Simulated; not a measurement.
**linear Ru chain: one chain at several levels of theory**

Aim: how far do the period, the moment and the conductance of the linear Ru chain depend on the functional, the datasets and spin-orbit coupling, and at what cost?

Main program and level: unnamed code; DFT PBE, plane waves, PAW; relaxation of a chain's period, in the first sound run; inputs show where later runs differ.

### Step 1. Starting point

The cell holds 1 atom: 1 Ru. Cell: a = 7.500 Å, b = 7.500 Å, c = 2.716 Å, α = 90.0°, β = 90.0°, γ = 90.0°. Vacuum lies along a and b. The structure's axis is c.

Coordinates:

```cif
data_structure
_symmetry_space_group_name_H-M 'P 1'
_symmetry_Int_Tables_number 1
_cell_length_a 7.5000
_cell_length_b 7.5000
_cell_length_c 2.7156
_cell_angle_alpha 90.000
_cell_angle_beta 90.000
_cell_angle_gamma 90.000
_cell_volume 152.75
loop_
_atom_site_label
_atom_site_type_symbol
_atom_site_fract_x
_atom_site_fract_y
_atom_site_fract_z
_atom_site_occupancy
Ru1 Ru 0.50000 0.50000 0.00000 1
```

### Step 2. Relaxation of atoms and period, level PBE, cutoff 420 eV

Band widths follow the bond lengths, so the chain is relaxed first. The atoms and the third cell vector are free; the box across stays fixed as vacuum. Moments are seeded so that a magnetic state can form if it lies lower. A Fermi-Dirac smearing is set since the result may be a metal. The pressure printed is a third of the stress's trace over the whole box, vacuum included; only the stress along the axis is relaxed.

Input file input.yaml:

```yaml
crystal:
  lattice:
    - [7.5, 0.0, 0.0]
    - [0.0, 7.5, 0.0]
    - [0.0, 0.0, 2.7156]
  atoms:
    - { symbol: Ru, position: [0.5, 0.5, 0.0], spin: 2.0 }
magnetization:
  spin_polarized: true
kpoints:
  mp_grid: { grid: [1, 1, 30] }
scf:
  occupations: { method: fermi_dirac, width: 0.05 }
hamiltonian:
  xc: pbe
relax:
  cell: { fix: [a, b, alpha, beta, gamma] }
  max_steps: 60
```

Started as:

```console
dft run input.yaml --threads 4 --pin off --max-ram 8192MiB --backend cpu --events-out ev --progress --plain --runs-dir out
```

Numbers of over 12 decimals in the logs are rounded to 6 here.

The program printed:

```text
Engine: dft, aarch64-unknown-linux-gnu
Pseudopotentials: kind: paw
Pseudopotential: Ru, paw, valence charge 16, recommended cutoff 420 eV (normal), Ru.paw
Functional definition: PBE
  parameter kappa = 0.804
  parameter beta = 0.066725
  exchange = pbe_x(kappa = kappa, mu = beta*pi^2/3)
  correlation = pbe_c(beta = beta)
Crystal: 1 atoms, lattice volume = 152.752 Å³
Basis set: ecut = 420 eV, 3033 PW (Γ), exchange–correlation on 108×108×40 points (8 copies of the dense FFT grid, shifted against one another)
Bands: 13, of which v1, the nominal top of the filled ones, is band 8 counted from 1 (7 counted from 0)
Symmetry: 16 space group operations
Space group: P4/mmm (ITA 123), of the structure as read, at distance tolerance 5.3e-5 Å
Magnetic group: BNS 123.339 (UNI 999), of the structure as read, at distance tolerance 5.3e-5 Å
k-points: 16 of 30
Non-local potential: Ru, projectors of the file, l = 0: 3, l = 1: 2, l = 2: 2, l = 3: 1
PAW form: soft (Blöchl's): semilocal exchange-correlation on the pseudo side does not see the compensation charge
PAW one-centre angular grid: Ru, 590 points (default); XC on 64 Gauss nodes
Initial density: superposition of atomic densities (neutral atoms: chi_scale 0, normalization atom)
Starting moments: Σ|m| = 2 μB on 1 of 1 site
Initial wavefunctions: pseudopotential atomic-orbital guess
Functional: x = pbe(κ = 0.804, μ = 0.219515), c = pbe(β = 0.066725)
iter 1 solved again at ethr=1.74e-3 eV; its pass at ethr=3.10e-3 eV (dr2=2.79e-1 eV) is discarded
SCF iter   1: F=—  HF=-5873.707885 eV  |F-HF|=—  |Δ(HF+E_count)|=         —  Δρ=1.26e-2 (↑8.69e-3 ↓1.26e-2)  dr2=2.84e-1  dr2_m=1.08e-1  M=2.227 μB ∫|m|=2.227 μB  β_m=0.30  ethr=1.74e-3  ⟨swp⟩=1.0  Hψ=2732  notcnv=0
Mixer restart at iter 1: flushing history
preconditioner: auto → LDOS  [metal: Δε(μ)=0.014 eV  Ē_g=4.750 eV  σ=0.050 eV  W_gap=0.07  n_scr=12 (ndim 8)  ℏωp=8.5 eV  f_vac=0.662  D(μ)=5.46/eV (n_scr^D=38)]
spin=Collinear: LDOS preconditioning applied to the charge; magnetization (m = ρ↑ − ρ↓) channel mixes plain (no charge-response kernel on spin).
SCF iter   2: F=—  HF=-5873.880151 eV  |F-HF|=—  |Δ(HF+E_count)|=         —  Δρ=2.19e-2 (↑1.48e-2 ↓2.19e-2)  dr2=2.23e-1  dr2_m=4.11e-1  M=3.095 μB ∫|m|=3.095 μB  β_m=1.00  ethr=1.74e-3  ⟨swp⟩=2.0  Hψ=492  notcnv=0
Mixer restart at iter 2: flushing history
SCF iter   3: F=—  HF=-5873.812334 eV  |F-HF|=—  |Δ(HF+E_count)|=   6.78e-2  Δρ=3.27e-3 (↑3.27e-3 ↓2.89e-3)  dr2=1.80e-2  dr2_m=5.02e-3  M=3.142 μB ∫|m|=3.143 μB  β_m=0.30  ethr=3.13e-4  ⟨swp⟩=3.0  Hψ=1033  notcnv=0
SCF iter   4: F=—  HF=-5873.820023 eV  |F-HF|=—  |Δ(HF+E_count)|=   7.69e-3  Δρ=2.26e-3 (↑2.26e-3 ↓2.00e-3)  dr2=7.63e-3  dr2_m=3.06e-3  M=3.151 μB ∫|m|=3.151 μB  β_m=0.60  ethr=1.12e-4  ⟨swp⟩=2.1  Hψ=736  notcnv=0  defer=2
SCF iter   5: F=—  HF=-5873.830996 eV  |F-HF|=—  |Δ(HF+E_count)|=   1.10e-2  Δρ=5.03e-4 (↑5.03e-4 ↓4.70e-4)  dr2=7.80e-4  dr2_m=2.12e-4  M=3.173 μB ∫|m|=3.173 μB  β_m=0.76  ethr=4.77e-5  ⟨swp⟩=2.8  Hψ=783  notcnv=0  defer=2
SCF iter   6: F=—  HF=-5873.831740 eV  |F-HF|=—  |Δ(HF+E_count)|=   7.44e-4  Δρ=9.34e-5 (↑9.34e-5 ↓8.37e-5)  dr2=5.72e-5  dr2_m=3.96e-6  M=3.181 μB ∫|m|=3.182 μB  β_m=0.84  ethr=4.87e-6  ⟨swp⟩=2.0  Hψ=702  notcnv=0  defer=2
SCF iter   7: F=—  HF=-5873.831743 eV  |F-HF|=—  |Δ(HF+E_count)|=   3.31e-6  Δρ=5.34e-5 (↑3.28e-5 ↓5.34e-5)  dr2=1.60e-5  dr2_m=6.39e-7  M=3.182 μB ∫|m|=3.182 μB  β_m=0.86  ethr=3.57e-7  ⟨swp⟩=2.3  Hψ=771  notcnv=0  defer=2
SCF iter   8: F=—  HF=-5873.831741 eV  |F-HF|=—  |Δ(HF+E_count)|=   1.57e-6  Δρ=1.31e-5 (↑8.89e-6 ↓1.31e-5)  dr2=3.69e-7  dr2_m=8.54e-8  M=3.182 μB ∫|m|=3.182 μB  β_m=0.89  ethr=1.00e-7  ⟨swp⟩=2.2  Hψ=615  notcnv=0  defer=2
SCF iter   9: F=—  HF=-5873.831742 eV  |F-HF|=—  |Δ(HF+E_count)|=   5.90e-7  Δρ=3.02e-6 (↑1.98e-6 ↓3.02e-6)  dr2=9.69e-9  dr2_m=6.06e-9  M=3.182 μB ∫|m|=3.182 μB  β_m=0.95  ethr=2.31e-9  ⟨swp⟩=2.6  Hψ=728  notcnv=0  defer=2
SCF iter  10: F=-5873.831742 eV  HF=-5873.831742 eV  |F-HF|=5.30e-10  |Δ(HF+E_count)|=   3.01e-8  Δρ=8.46e-7 (↑3.35e-7 ↓8.46e-7)  dr2=4.34e-10  dr2_m=4.05e-10  M=3.182 μB ∫|m|=3.182 μB  ethr=6.05e-11  ⟨swp⟩=2.1  Hψ=1421  notcnv=0
SCF 1 converged in 10 iterations: F = -5873.831742 eV  dr2 = 4.34e-10
  greatest PAW one-centre occupation: 1.002 electrons in one spin orbital (limit 2), on the Ru atom at site 0 (counted from 0), in its partial waves of l = 0
relax step   1: F+E_penalty+E_count = -5873.83174208 eV  Δ(F+E_penalty+E_count) = +0.000e0 eV  max|allowed force component| = 0.000e0 eV/Å  Δτ_max = 0.0000 Å  P = -1.458 GPa  Ω = 152.752 Å³  fix = [a, b, alpha, beta, gamma]  reactions: a -0.185, b -0.185 GPa  (10 SCF iters, dr2 threshold 1.00e-7 eV, accepted)
Crystal: 1 atoms, lattice volume = 145.306 Å³
Basis set: ecut = 420 eV, 2857 PW (Γ), exchange–correlation on 108×108×40 points (8 copies of the dense FFT grid, shifted against one another)
Initial density: handed on by an earlier stage of this run
Starting moments: Σ|m| = 2 μB on 1 of 1 site; this step starts from the density that it was given
Initial wavefunctions: those handed on with the density
iter 1 solved again at ethr=1.32e-4 eV; its pass at ethr=3.10e-3 eV (dr2=2.12e-2 eV) is discarded
SCF iter   1: F=—  HF=-5874.027241 eV  |F-HF|=—  |Δ(HF+E_count)|=         —  Δρ=8.48e-3 (↑8.48e-3 ↓4.96e-3)  dr2=2.21e-2  dr2_m=5.55e-2  M=2.792 μB ∫|m|=2.792 μB  β_m=0.30  ethr=1.32e-4  ⟨swp⟩=1.5  Hψ=3045  notcnv=0
preconditioner: auto → LDOS  [metal: Δε(μ)=0.025 eV  Ē_g=5.247 eV  σ=0.050 eV  W_gap=0.12  n_scr=20 (ndim 8)  ℏωp=8.7 eV  f_vac=0.676  D(μ)=3.26/eV (n_scr^D=20)]
spin=Collinear: LDOS preconditioning applied to the charge; magnetization (m = ρ↑ − ρ↓) channel mixes plain (no charge-response kernel on spin).
SCF iter   2: F=—  HF=-5874.014567 eV  |F-HF|=—  |Δ(HF+E_count)|=   1.27e-2  Δρ=5.96e-3 (↑5.96e-3 ↓3.76e-3)  dr2=8.74e-3  dr2_m=2.91e-2  M=2.786 μB ∫|m|=2.786 μB  β_m=0.65  ethr=1.32e-4  ⟨swp⟩=2.0  Hψ=517  notcnv=0
SCF iter   3: F=—  HF=-5874.005019 eV  |F-HF|=—  |Δ(HF+E_count)|=   9.55e-3  Δρ=9.07e-4 (↑9.07e-4 ↓7.37e-4)  dr2=9.33e-5  dr2_m=8.58e-4  M=2.740 μB ∫|m|=2.740 μB  β_m=0.82  ethr=5.46e-5  ⟨swp⟩=3.0  Hψ=733  notcnv=0
SCF iter   4: F=—  HF=-5874.005185 eV  |F-HF|=—  |Δ(HF+E_count)|=   1.67e-4  Δρ=2.46e-4 (↑2.33e-4 ↓2.46e-4)  dr2=1.06e-5  dr2_m=7.24e-5  M=2.714 μB ∫|m|=2.714 μB  β_m=0.91  ethr=5.83e-7  ⟨swp⟩=2.2  Hψ=823  notcnv=0
[...]
relax step   3: F+E_penalty+E_count = -5874.31308930 eV  Δ(F+E_penalty+E_count) = -3.079e-1 eV  max|allowed force component| = 0.000e0 eV/Å  Δτ_max = 0.0000 Å  P = -2.407 GPa  Ω = 137.859 Å³  energy of the carried Pulay correction = +5.287e-4 eV  fix = [a, b, alpha, beta, gamma]  reactions: a -0.182, b -0.182 GPa  (9 SCF iters, dr2 threshold 1.00e-7 eV, accepted)
[...]
relax step   4: F+E_penalty+E_count = -5874.58546465 eV  Δ(F+E_penalty+E_count) = -2.724e-1 eV  max|allowed force component| = 0.000e0 eV/Å  Δτ_max = 0.0000 Å  P = -1.631 GPa  Ω = 130.412 Å³  energy of the carried Pulay correction = +8.260e-4 eV  fix = [a, b, alpha, beta, gamma]  reactions: a -0.184, b -0.184 GPa  (9 SCF iters, dr2 threshold 1.00e-7 eV, accepted)
[...]
relax step   5: F+E_penalty+E_count = -5874.68962634 eV  Δ(F+E_penalty+E_count) = -1.042e-1 eV  max|allowed force component| = 0.000e0 eV/Å  Δτ_max = 0.0000 Å  P = +0.130 GPa  Ω = 122.966 Å³  energy of the carried Pulay correction = +1.147e-3 eV  fix = [a, b, alpha, beta, gamma]  reactions: a -0.186, b -0.186 GPa  (8 SCF iters, dr2 threshold 1.00e-7 eV, accepted)
[...]
relax step   6: F+E_penalty+E_count = -5874.69113999 eV  Δ(F+E_penalty+E_count) = -1.514e-3 eV  max|allowed force component| = 0.000e0 eV/Å  Δτ_max = 0.0000 Å  P = -0.217 GPa  Ω = 124.040 Å³  energy of the carried Pulay correction = +1.099e-3 eV  fix = [a, b, alpha, beta, gamma]  reactions: a -0.186, b -0.186 GPa  (8 SCF iters, dr2 threshold 1.00e-7 eV, accepted)
[...]
relax step   7: F+E_penalty+E_count = -5874.69141333 eV  Δ(F+E_penalty+E_count) = -2.733e-4 eV  max|allowed force component| = 0.000e0 eV/Å  Δτ_max = 0.0000 Å  P = -0.128 GPa  Ω = 123.753 Å³  energy of the carried Pulay correction = +1.112e-3 eV  fix = [a, b, alpha, beta, gamma]  reactions: a -0.186, b -0.186 GPa  (5 SCF iters, dr2 threshold 1.00e-7 eV, accepted)
Basis set: ecut = 420 eV, 2447 PW (Γ), exchange–correlation on 108×108×30 points (8 copies of the dense FFT grid, shifted against one another)
Initial wavefunctions: pseudopotential atomic-orbital guess (no wavefunctions were taken with the density)
iter 1 solved again at ethr=4.03e-7 eV; its pass at ethr=3.10e-3 eV (dr2=6.44e-5 eV) is discarded
SCF iter   1: F=—  HF=-5874.689096 eV  |F-HF|=—  |Δ(HF+E_count)|=         —  Δρ=1.85e-4 (↑1.67e-4 ↓1.85e-4)  dr2=3.48e-5  dr2_m=7.68e-7  M=0.967 μB ∫|m|=0.972 μB  β_m=0.65  ethr=4.03e-7  ⟨swp⟩=3.2  Hψ=3513  notcnv=0
preconditioner: auto → Resta (q_TF=auto, 1.940 Å⁻¹)  ε∞=3.1  [insulator: Δε(μ)=0.129 eV  Ē_g=6.542 eV  σ=0.050 eV  W_gap=0.53  n_scr=20 (ndim 8)  ℏωp=9.4 eV  f_vac=0.679  D(μ)=1.95/eV (n_scr^D=12)  ε∞_Penn≈3.1  vacuum switching on, ρ_ref=3.1e-3 e/Å³]
spin=Collinear: Resta preconditioning applied to the charge; magnetization (m = ρ↑ − ρ↓) channel mixes plain (no charge-response kernel on spin).
SCF iter   2: F=—  HF=-5874.689103 eV  |F-HF|=—  |Δ(HF+E_count)|=   6.96e-6  Δρ=6.46e-5 (↑6.46e-5 ↓6.37e-5)  dr2=8.38e-6  dr2_m=3.44e-8  M=0.967 μB ∫|m|=0.972 μB  β_m=0.44  ethr=2.18e-7  ⟨swp⟩=2.9  Hψ=683  notcnv=0
SCF iter   3: F=—  HF=-5874.689107 eV  |F-HF|=—  |Δ(HF+E_count)|=   4.23e-6  Δρ=4.38e-5 (↑4.21e-5 ↓4.38e-5)  dr2=1.66e-6  dr2_m=2.09e-8  M=0.967 μB ∫|m|=0.972 μB  β_m=0.70  ethr=5.24e-8  ⟨swp⟩=2.2  Hψ=555  notcnv=0
SCF iter   4: F=—  HF=-5874.689115 eV  |F-HF|=—  |Δ(HF+E_count)|=   7.40e-6  Δρ=1.41e-5 (↑4.69e-6 ↓1.41e-5)  dr2=3.14e-7  dr2_m=7.42e-8  M=0.968 μB ∫|m|=0.972 μB  β_m=0.85  ethr=1.04e-8  ⟨swp⟩=2.0  Hψ=547  notcnv=0
SCF iter   5: F=—  HF=-5874.689116 eV  |F-HF|=—  |Δ(HF+E_count)|=   1.03e-6  Δρ=4.51e-6 (↑1.60e-6 ↓4.51e-6)  dr2=2.55e-8  dr2_m=9.41e-9  M=0.968 μB ∫|m|=0.972 μB  β_m=0.93  ethr=1.96e-9  ⟨swp⟩=2.8  Hψ=671  notcnv=0
SCF iter   6: F=—  HF=-5874.689116 eV  |F-HF|=—  |Δ(HF+E_count)|=   3.75e-8  Δρ=6.85e-7 (↑4.05e-7 ↓6.85e-7)  dr2=1.41e-9  dr2_m=6.05e-11  M=0.968 μB ∫|m|=0.972 μB  β_m=0.96  ethr=1.60e-10  ⟨swp⟩=2.7  Hψ=716  notcnv=0
SCF iter   7: F=—  HF=-5874.689116 eV  |F-HF|=—  |Δ(HF+E_count)|=   2.74e-9  Δρ=8.13e-8 (↑5.32e-8 ↓8.13e-8)  dr2=1.73e-11  dr2_m=1.24e-12  M=0.968 μB ∫|m|=0.972 μB  β_m=0.98  ethr=8.82e-12  ⟨swp⟩=2.3  Hψ=632  notcnv=0
SCF iter   8: F=—  HF=-5874.689116 eV  |F-HF|=—  |Δ(HF+E_count)|=   3.04e-7  Δρ=1.17e-7 (↑1.17e-7 ↓1.09e-7)  dr2=1.60e-11  dr2_m=7.03e-13  M=0.968 μB ∫|m|=0.972 μB  β_m=0.99  ethr=1.00e-12  ⟨swp⟩=2.6  Hψ=688  notcnv=0
SCF iter   9: F=—  HF=-5874.689116 eV  |F-HF|=—  |Δ(HF+E_count)|=  1.27e-11  Δρ=7.35e-8 (↑7.35e-8 ↓6.81e-8)  dr2=7.27e-12  dr2_m=1.78e-13  M=0.968 μB ∫|m|=0.972 μB  β_m=1.00  ethr=1.00e-12  ⟨swp⟩=1.0  Hψ=416  notcnv=0
SCF iter  10: F=-5874.689116 eV  HF=-5874.689116 eV  |F-HF|=0.00e0  |Δ(HF+E_count)|=  3.09e-11  Δρ=2.92e-8 (↑2.85e-8 ↓2.92e-8)  dr2=2.08e-12  dr2_m=3.57e-14  M=0.968 μB ∫|m|=0.972 μB  ethr=1.00e-12  ⟨swp⟩=4.3  Hψ=1626  notcnv=0
SCF 8 converged in 10 iterations: F = -5874.689116 eV  dr2 = 2.08e-12
relax step   8: F+E_penalty+E_count = -5874.68911598 eV  Δ(F+E_penalty+E_count) = +2.297e-3 eV  max|allowed force component| = 0.000e0 eV/Å  Δτ_max = 0.0000 Å  P = -0.130 GPa  Ω = 123.753 Å³  fix = [a, b, alpha, beta, gamma]  reactions: a -0.188, b -0.188 GPa  stress off target by 1.33e-2 GPa on what of the cell is left free  SCF on the basis re-selected at this cell (its energy is not comparable with the rows above)  (10 SCF iters)
basis re-selected at this cell: Δ(F+E_penalty+E_count) = +2.297e-3 eV, ΔP = -0.002 GPa vs the last step (what re-selecting the basis moved, of the pressure what is left beyond the Pulay correction that the steps carried, after the strain that the cell walked since its last selection, with what the two solves' SCF thresholds leave and, on support functions, any second-order correction that the steps lacked; it is no measure of the basis error at this ecutwfc). The dense FFT grid was sized anew with the basis: this SCF ran on 54×54×15 points, the steps before it on 54×54×20, so part of this shift can come from that change (see relax.cell in the input reference). [rest of the remark cut]
SCF converged after 10 iterations
Magnetization: 0.9677 μB (8.4839 up, 7.5161 down)
Absolute magnetization: 0.9702 μB (∫|ρ↑−ρ↓|, with the PAW one-centre terms)
Spin contamination: 0.0019 ħ² per cell (⟨S²⟩ above its minimum at these occupations)
Per-site moments (μB) at R_I (Å): [(0.701391, 0.907520)]
Free energy (F): -5874.689116 eV
Harris-Foulkes:  -5874.689116 eV  (|F-HF|=0.00e0)
Internal energy: -5874.672862 eV  (E = F + TS)
E sigma→0 (E₀):  -5874.680989 eV
Entropy (-TS):   -0.016254 eV (-16.254 meV/atom)
Fermi energy:    -1.882732 eV
--- Per-component energies (eV) ---
  E_band       = -444.015475
  E_kinetic    = 515.900514
  E_local      = -4659.008559  (includes V_loc(G=0)·N_el)
  E_nonlocal   = 348.845770
  E_hartree    = 1904.965229
  E_xc         = -186.872705
  E_vxc        = -233.989794  (∫ρ·V_xc dr)
  E_paw        = -3463.323211  (= ΣΔE_a)
  E_vpaw       = -225.693612  (= ΣTr[D̂ρ^β])
  E_aug_tail   = -0.000166  (compensation charges beyond the density's cutoff)
  E_ewald      = -335.179735
  E_smearing   = -0.016254  (= −TS)
  E_closure    = -0.000000  (closes the sum)
  Σ components = -5874.689116   (vs F -5874.689116, Δ=0.00e0)
--- Forces (eV/Å), atoms counted from 1 ---
  atom   1  Ru     0.00000000    -0.00000000     0.00000000
  max |Σ_I F_I| component: 3.79e-29 eV/Å
--- Stress (GPa, compression-positive) ---
       -0.187999      -0.000000      -0.000000
       -0.000000      -0.187999       0.000000
       -0.000000       0.000000      -0.013340
  P = ⅓ Tr σ = -0.1298 GPa (-1.298 kbar)
--- Relaxed structure (7 steps of the walk, 7 accepted, 1 SCFs on fresh bases) ---
  F+E_penalty+E_count = -5874.68911598 eV   max|allowed force component| = 0.000e0 eV/Å   (the final SCF, on the basis selected at the relaxed cell)
  cell:  # Å, volume = 123.7527 Å³
    - [7.5, 0, 0]
    - [0, 7.5, 0]
    - [0, 0, 2.200048]
  atoms:
    - { symbol: Ru, position: [0.5, 0.5, 0.0] }
```

The job ended after 11 s (4 threads of Arm Neoverse V1, shared host; peak memory 0.42 GiB).

The steps of the relaxation:

| step | energy less that of the first step (eV) | largest force component (eV/Å) | pressure (GPa) | volume (Å³) |
| --- | --- | --- | --- | --- |
| 1 | 0.0000 | 0.0000 | -1.46 | 152.75 |
| 2 | -0.1735 | 0.0000 | -1.63 | 145.31 |
| 3 | -0.4813 | 0.0000 | -2.41 | 137.86 |
| 4 | -0.7537 | 0.0000 | -1.63 | 130.41 |
| 5 | -0.8579 | 0.0000 | 0.13 | 122.97 |
| 6 | -0.8594 | 0.0000 | -0.22 | 124.04 |
| 7 | -0.8597 | 0.0000 | -0.13 | 123.75 |
| 8* | -0.8574 | 0.0000 | -0.13 | 123.75 |

Relaxation steps marked * repeat the geometry before them on a plane-wave basis chosen anew for their cell, so energy and pressure can jump there.

| cell as run | before | after | change |
| --- | --- | --- | --- |
| c (Å) | 2.716 | 2.200 | -19.0 % |

Final coordinates:

```xyz
1
Lattice="7.5000 0.0000 0.0000 0.0000 7.5000 0.0000 0.0000 0.0000 2.2000" Properties=species:S:1:pos:R:3
Ru    3.7500    3.7500    0.0000
```

Numbers from this step:

```yaml
energy_at_zero_smearing: -5874.6810 eV
total_moment: 0.9677 μB
absolute_moment: 0.9702 μB
cell_length_along_the_wire: 2.200 Å
```

Site moment by atom:

| atom | site moment (μB) |
| --- | --- |
| Ru1 | 0.701 |

The cell's length comes to 2.200 Å with an absolute moment of 0.97 μB a cell. That is -19 % against the start, more than a small adjustment.

The cell shrank by 19.0 % in its periodic edges.

(Continued in part 2 of 4.)

[Logs are printed without paths, hosts, clocks, repeated set-up lines and the standing remarks that a program may print on its own settings, such as how far it seeks lower states.]

[Hosts, paths, dates, database ids (printed as entryN), source tags and the programs' standing remarks are cut or masked in the printed files.]
